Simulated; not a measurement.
**BiPd (P6_3/mmc): electron–phonon coupling and resistivity**

Question: is the lattice of BiPd (P6_3/mmc) stable, and if so, what are its coupling constant and resistivity?

Method: DFT PBEsol, scalar-relativistic, plane waves, PAW.

Most raw output is cut from this account.

## Step 1: The structure

The structure is hexagonal, space group P6_3/mmc (No. 194). Conventional cell: a = 4.230 Å, b = 4.230 Å, c = 5.690 Å, α = 90.00°, β = 90.00°, γ = 120.00°. Nearest to Bi lie 6 Pd at 2.83 Å. Nearest to Pd lie 6 Bi at 2.83 Å and 2 Pd at 2.85 Å. Farther neighbours are not listed.

## Step 2: Relaxation

The structure is brought to rest under this functional.

Input file input.yaml:

```yaml
crystal:
  lattice:
    - [4.23, 0.0, 0.0]
    - [-2.115, 3.663287458, 0.0]
    - [0.0, 0.0, 5.69]
  atoms:
    - { symbol: Bi, position: [0.3333333333, 0.6666666667, 0.25] }
    - { symbol: Bi, position: [0.6666666667, 0.3333333333, 0.75] }
    - { symbol: Pd, position: [0.0, 0.0, 0.0] }
    - { symbol: Pd, position: [0.0, 0.0, 0.5] }
kpoints:
  mp_grid: { grid: [9, 9, 6] }
hamiltonian:
  xc: pbesol
scf:
  occupations: { method: gaussian, width: 0.1 }
output:
  forces: true
  stress: true
  eigenvalues: true
relax:
  adjacent_minimum: "off"
  f_tol: 0.005
  max_steps: 80
  cell: { stress_tol: 0.05 }
```

The run is started by

```console
$ dft run input.yaml --threads 8 --pin off --max-ram 16384MiB --backend cpu --events-out ev --progress --plain --runs-dir out
```

It took 5.3 s on 8 threads of Arm Neoverse V2, shared host; peak memory 0.56 GiB; 37 s of CPU time.

Step by step:

```
step  energy less that of the first step (eV)  largest force component (eV/Å)  pressure (GPa)  volume (Å³)
   1                                   0.0000                          0.0000            0.19        88.17
   2                                  -0.0025                          0.0000           -0.35        88.63
   3                                  -0.0026                          0.0000            0.37        88.02
   4                                  -0.0031                          0.0000            0.00        88.33
  5*                                  -0.0032                          0.0000            0.00        88.33
```

Relaxation steps marked * repeat the geometry before them on a plane-wave basis chosen anew for their cell, so energy and pressure can jump there. Relaxation step 3 was tried and not accepted.

Forces are held to the 24 operations that the run works with; a distortion that breaks them can't arise in this run.

```
conventional cell, symmetrised  before  after  change
                         a (Å)   4.230  4.258  +0.7 %
                         b (Å)   4.230  4.258  +0.7 %
                         c (Å)   5.690  5.625  -1.1 %
              volume (Å³/atom)   22.04  22.08  +0.2 %
```

This step gave:

| Item | Value |
| --- | --- |
| pressure | -0.004806 GPa |
| volume per atom | 22.08 Å³ |
| metallic on mesh | yes |
| gap on the k-mesh | 0 eV |

The largest force is now zero by symmetry and the largest stress component 0.011 GPa.

## Step 3: Tight relaxation

No force is left; the cell is relaxed once more with another smearing and tight thresholds.

Input file input.yaml:

```yaml
crystal:
  lattice:
    - [4.2582207729, 0.0, 0.0]
    - [-2.1291103865, 3.6877273643, 0.0]
    - [0.0, 0.0, 5.6249195665]
  atoms:
    - { symbol: Bi, position: [0.3333333333, 0.6666666667, 0.25] }
    - { symbol: Bi, position: [0.6666666667, 0.3333333333, 0.75] }
    - { symbol: Pd, position: [0.0, 0.0, 0.0] }
    - { symbol: Pd, position: [0.0, 0.0, 0.5] }
kpoints:
  mp_grid: { grid: [9, 9, 6] }
hamiltonian:
  xc: pbesol
scf:
  occupations: { method: methfessel_paxton, width: 0.2 }
output:
  forces: true
  stress: true
  eigenvalues: true
relax:
  adjacent_minimum: "off"
  f_tol: 0.001
  max_steps: 60
  cell: { stress_tol: 0.01 }
```

Elapsed: 4.5 s, on 8 threads; peak memory 0.56 GiB.

Little changed from the start: no atom moved by 0.005 Å and no cell edge by 0.1 %.

Numbers from this step:

| Quantity | Value |
| --- | --- |
| pressure | 3.50e-4 GPa |

The largest force is now zero by symmetry and the largest stress component 0.0020 GPa, small enough for phonons.

## Step 4: Phonons: q 2×2×2, k 4×4×4

Couplings are defined for a stable lattice alone, so phonons come first.

Input file input.yaml:

```yaml
crystal:
  lattice:
    - [4.2576542658, 0.0, 0.0]
    - [-2.1288271329, 3.6872367547, 0.0]
    - [0.0, 0.0, 5.6248278959]
  atoms:
    - { symbol: Bi, position: [0.3333333333, 0.6666666667, 0.25] }
    - { symbol: Bi, position: [0.6666666667, 0.3333333333, 0.75] }
    - { symbol: Pd, position: [0.0, 0.0, 0.0] }
    - { symbol: Pd, position: [0.0, 0.0, 0.5] }
kpoints:
  mp_grid: { grid: [4, 4, 4] }
hamiltonian:
  xc: pbesol
scf:
  occupations: { method: methfessel_paxton, width: 0.2 }
output:
  eigenvalues: true
phonons:
  method: dfpt
  qmesh: [2, 2, 2]
  temperatures: { t_max: 1000, t_step: 50 }
  qpath:
    path:
      - [[0.0, 0.0, 0.0], [0.5, 0.0, 0.0], [0.33333333, 0.33333333, 0.0], [0.0, 0.0, 0.0], [0.0, 0.0, 0.5], [0.5, 0.0, 0.5], [0.33333333, 0.33333333, 0.5], [0.0, 0.0, 0.5]]
      - [[0.5, 0.0, 0.5], [0.5, 0.0, 0.0]]
      - [[0.33333333, 0.33333333, 0.5], [0.33333333, 0.33333333, 0.0]]
    npoints: 10
```

The job ended after 23 s (8 threads; peak memory 0.76 GiB).

This step gave:

```
zero point energy                                                              : 0.07121 eV/cell
share of imaginary modes in the plain interpolation between solved wavevectors : 0
highest frequency, solved or plainly interpolated                              : 190 cm⁻¹
Debye temperature (second moment)                                              : 191 K
```

Solved on the 2×2×2 mesh alone; all other wavevectors are interpolated. The phonon branches at the labelled points (cm⁻¹):

```
    point  branch 1  branch 2  branch 3  branch 4  branch 9  branch 10  branch 11  branch 12
        Γ         0         0         0        90       101        140        140        190
  halfway        29        39        67        70       117        136        138        188
        M        36        40        73        76       122        124        136        187
  halfway        46        50        66        74       122        125        134        187
        K        56        56        70        70       117        130        130        186
  halfway        38        45        65        70       118        135        138        188
        Γ         0         0         0        90       101        140        140        190
  halfway        22        22        49        76       106        132        132        170
        A        49        49        49        49       117        117        126        126
  halfway        47        47        52        52       120        120        137        137
        L        55        55        56        56       124        124        144        144
  halfway        46        46        69        69       131        131        144        144
        H        44        44        73        73       134        134        145        145
  halfway        44        44        57        57       124        124        139        139
        A        49        49        49        49       117        117        126        126
jump to L        55        55        56        56       124        124        144        144
  halfway        41        45        68        74       122        124        132        174
        M        36        40        73        76       122        124        136        187
jump to H        44        44        73        73       134        134        145        145
  halfway        50        50        73        74       118        133        133        173
        K        56        56        70        70       117        130        130        186
```

Lowest modes at the softest wavevector of the mesh. Modes at q = (0.500, 0.000, 0.000), with each element's share of the kinetic energy:

```
mode  frequency (cm⁻¹)  Bi %  Pd %
   1              36.1    58    42
   2              39.5    63    37
   3              73.2   100     0
   4              75.6    86    14
   5              86.3   100     0
   6              88.6     4    96
```

Displacements in mode 1 (36.1 cm⁻¹), the largest set to 1, in the home cell:
```
Bi1 -0.48  0.84  0.00
Bi2  0.48 -0.84  0.00
Pd3 -0.58  1.00  0.00
Pd4 -0.58  1.00  0.00
```

Displacements in mode 2 (39.5 cm⁻¹), the largest set to 1, in the home cell:
```
Bi1  0.00  0.00  1.00
Bi2  0.00  0.00 -1.00
Pd3  0.82  0.47  0.50
Pd4 -0.82 -0.47  0.50
```

Among the solved wavevectors the lowest mode, translations apart, is 36.1 cm⁻¹, so these are real on this k mesh.

## Step 5: Electron–phonon run: q 2×2×2, k 4×4×4, scattering 8×8×8

The cheapest meshes give a first estimate and the cost of a run.

Changes to input.yaml since step 4:

```diff
@@ -28 +28,6 @@
     npoints: 10
+  electrical_resistivity:
+    mesh: [8, 8, 8]
+    temperatures: [20.0, 50.0, 80.0, 100.0, 150.0, 200.0, 273.0, 300.0, 400.0, 500.0, 600.0, 800.0]
+  superconductivity: { mesh: [8, 8, 8], eliashberg_equations: false }
+  electron_occupations: "off"
```

It took 45 s on 8 threads; peak memory 1 GiB; 5.1 min of CPU time.

This step gave:

| Property | Result |
| --- | --- |
| resistivity at 300 K | 13.14 μΩ cm, mean of the axes |
| coupling constant λ | 0.4867 |
| density of states at the Fermi level | 1.007 states/eV a spin and cell |
| log mean phonon energy ħω_log | 8.317 meV |
| transport coupling constant λ_tr | 0.4942, 0.4942, 0.5214 (xx, yy, zz) |
| Drude plasma energy | 6.663, 6.663, 6.744 eV (xx, yy, zz) |
| resistivity times mean free path | 10.86, 10.86, 9.302 × 10⁻¹⁶ Ω m² (xx, yy, zz) |
| second-moment phonon energy ħω₂ | 10.07 meV |

Some points of the scattering mesh along the symmetry lines, up to three branches each (those of largest λ), at most 39 rows; the frequencies are those of the scattering step, which can differ from the solved and plainly interpolated ones; single rows converge slowly. Mode couplings:

```
   q1    q2    q3  branch  ħω (meV)     λ_q  half width (meV)
0.375  0.25     0       1      6.35   0.103            0.0132
0.375  0.25     0       2      7.48  0.0627            0.0111
0.375  0.25     0       3      7.61    0.09            0.0165
    0     0  0.25       3      6.11  0.0755           0.00891
    0     0  0.25       6      11.3  0.0613            0.0248
    0     0  0.25       7     11.97  0.0867            0.0393
0.375     0   0.5       3      6.69  0.0687           0.00972
0.375     0   0.5       4      6.69  0.0687           0.00972
0.375     0   0.5       5      9.78   0.058            0.0176
    0     0   0.5       1      6.04  0.0543           0.00626
    0     0   0.5       2      6.04  0.0543           0.00626
    0     0   0.5       3      6.04  0.0543           0.00626
  0.5     0     0       1      4.48  0.0921           0.00584
  0.5     0     0       2       4.9   0.067           0.00507
  0.5     0     0       4      9.37   0.067            0.0186
```

By its own test the run is not converged in the mesh. λ = 0.487 and 13.1 μΩ cm at 300 K. The run's own test puts 59 % between its two finest meshes on the component of the resistivity at 300 K that moves most, so it is not converged.

## Step 6: Coupling and resistivity: q 3×3×2, k 6×6×4, scattering 8×8×8

The next rung changes the q mesh, which sets the reach of the force constants and couplings; the k mesh of the density and its response; the phonon self-energy between the q points, now taken in.

Changes to input.yaml since step 5:

```diff
@@ -11,3 +11,3 @@
 kpoints:
-  mp_grid: { grid: [4, 4, 4] }
+  mp_grid: { grid: [6, 6, 4] }
 hamiltonian:
@@ -20,3 +20,3 @@
   method: dfpt
-  qmesh: [2, 2, 2]
+  qmesh: [3, 3, 2]
   temperatures: { t_max: 1000, t_step: 50 }
@@ -31,3 +31,2 @@
     temperatures: [20.0, 50.0, 80.0, 100.0, 150.0, 200.0, 273.0, 300.0, 400.0, 500.0, 600.0, 800.0]
-  superconductivity: { mesh: [8, 8, 8], eliashberg_equations: false }
-  electron_occupations: "off"
+  superconductivity: { mesh: [8, 8, 8] }
```

Wall time 8.3 min (8 threads); peak memory 7.4 GiB.

This step gave:

- zero point energy: 0.07402 eV/cell
- highest frequency, solved or plainly interpolated: 193.3 cm⁻¹
- Debye temperature (second moment): 199 K
- resistivity at 300 K: 12.47 μΩ cm, mean of the axes
- coupling constant λ: 0.4585
- density of states at the Fermi level: 0.9894 states/eV a spin and cell
- log mean phonon energy ħω_log: 8.313 meV
- transport coupling constant λ_tr: 0.465, 0.465, 0.4924 (xx, yy, zz)
- Drude plasma energy: 6.639, 6.639, 6.744 eV (xx, yy, zz)
- resistivity times mean free path: 10.97, 10.97, 9.444 × 10⁻¹⁶ Ω m² (xx, yy, zz)
- second-moment phonon energy ħω₂: 10.29 meV

By its own test the run is not converged in the mesh. λ = 0.459 and 12.5 μΩ cm at 300 K, against 0.487 and 13.1 in the run with q 2×2×2, k 4×4×4, scattering 8×8×8 (-5.8 % and -5.1 %). N(E_F) moves by -1.7 % and the coupling-weighted phonon energy by +2.1 %; λ goes as N/ω², which would give -5.8 % if the matrix elements stayed. The run's own test puts 58 % between its two finest meshes on the component of the resistivity at 300 K that moves most, more than that change; on the next coarser mesh the mean ρ changes by -5.6 % between the two runs, against -5.1 % on the finest.

## Step 7: Electron–phonon run: q 3×3×2, k 9×9×6, scattering 12×12×8

The next rung changes the k mesh of the density and its response; the scattering mesh, which samples the Fermi surface.

Changes to input.yaml since step 6:

```diff
@@ -11,3 +11,3 @@
 kpoints:
-  mp_grid: { grid: [6, 6, 4] }
+  mp_grid: { grid: [9, 9, 6] }
 hamiltonian:
@@ -29,4 +29,4 @@
   electrical_resistivity:
-    mesh: [8, 8, 8]
+    mesh: [12, 12, 8]
     temperatures: [20.0, 50.0, 80.0, 100.0, 150.0, 200.0, 273.0, 300.0, 400.0, 500.0, 600.0, 800.0]
-  superconductivity: { mesh: [8, 8, 8] }
+  superconductivity: { mesh: [12, 12, 8] }
```

Run time: 11 min. Hardware: 8 threads; peak memory 7.6 GiB; 88 min of CPU time.

Numbers from this step:

```
zero point energy                                 : 0.07252 eV/cell
highest frequency, solved or plainly interpolated : 195.9 cm⁻¹
Debye temperature (second moment)                 : 196 K
resistivity at 300 K                              : 12.16 μΩ cm, mean of the axes
coupling constant λ                               : 0.4843
density of states at the Fermi level              : 0.982 states/eV a spin and cell
log mean phonon energy ħω_log                     : 8.109 meV
transport coupling constant λ_tr                  : 0.4858, 0.4858, 0.5035 (xx, yy, zz)
Drude plasma energy                               : 7.055, 7.055, 6.6 eV (xx, yy, zz)
resistivity times mean free path                  : 9.807, 9.807, 10.37 × 10⁻¹⁶ Ω m² (xx, yy, zz)
second-moment phonon energy ħω₂                   : 10.08 meV
```

Solved on the 3×3×2 mesh alone; all other wavevectors are interpolated. The phonon branches at the labelled points (cm⁻¹):

```
    point  branch 1  branch 2  branch 3  branch 4  branch 9  branch 10  branch 11  branch 12
        Γ         0         0         0        89       103        142        142        187
  halfway        22        39        67        71       114        135        138        189
        M        35        37        72        73       122        125        136        193
  halfway        38        45        59        71       125        127        135        194
        K        44        44        62        62       122        132        132        196
  halfway        28        42        65        72       116        134        138        190
        Γ         0         0         0        89       103        142        142        187
  halfway        26        26        50        72       111        137        137        173
        A        50        50        50        50       125        125        140        140
  halfway        43        43        51        51       126        126        147        147
        L        52        52        54        54       127        127        150        150
  halfway        50        50        69        69       126        126        150        150
        H        53        53        79        79       125        125        150        150
  halfway        40        40        58        58       127        127        148        148
        A        50        50        50        50       125        125        140        140
jump to L        52        52        54        54       127        127        150        150
  halfway        39        41        67        71       123        125        134        180
        M        35        37        72        73       122        125        136        193
jump to H        53        53        79        79       125        125        150        150
  halfway        49        49        69        69       121        128        128        182
        K        44        44        62        62       122        132        132        196
```

By its own test the run is not converged in the mesh. λ = 0.484 and 12.2 μΩ cm at 300 K, against 0.459 and 12.5 in the run with q 3×3×2, k 6×6×4, scattering 8×8×8 (+5.6 % and -2.5 %). The run's own test puts 29 % between its two finest meshes on the component of the resistivity at 300 K that moves most, more than that change. By the run's own test λ moves by 15 % between its two finest scattering meshes.

(Continued in part 2 of 2.)

[Logs are printed without paths, hosts, clocks, repeated set-up lines and the standing remarks that a program may print on its own settings, such as how far it seeks lower states.]

[Hosts, paths, dates, database ids (printed as entryN), source tags and the programs' standing remarks are cut or masked in the printed files.]
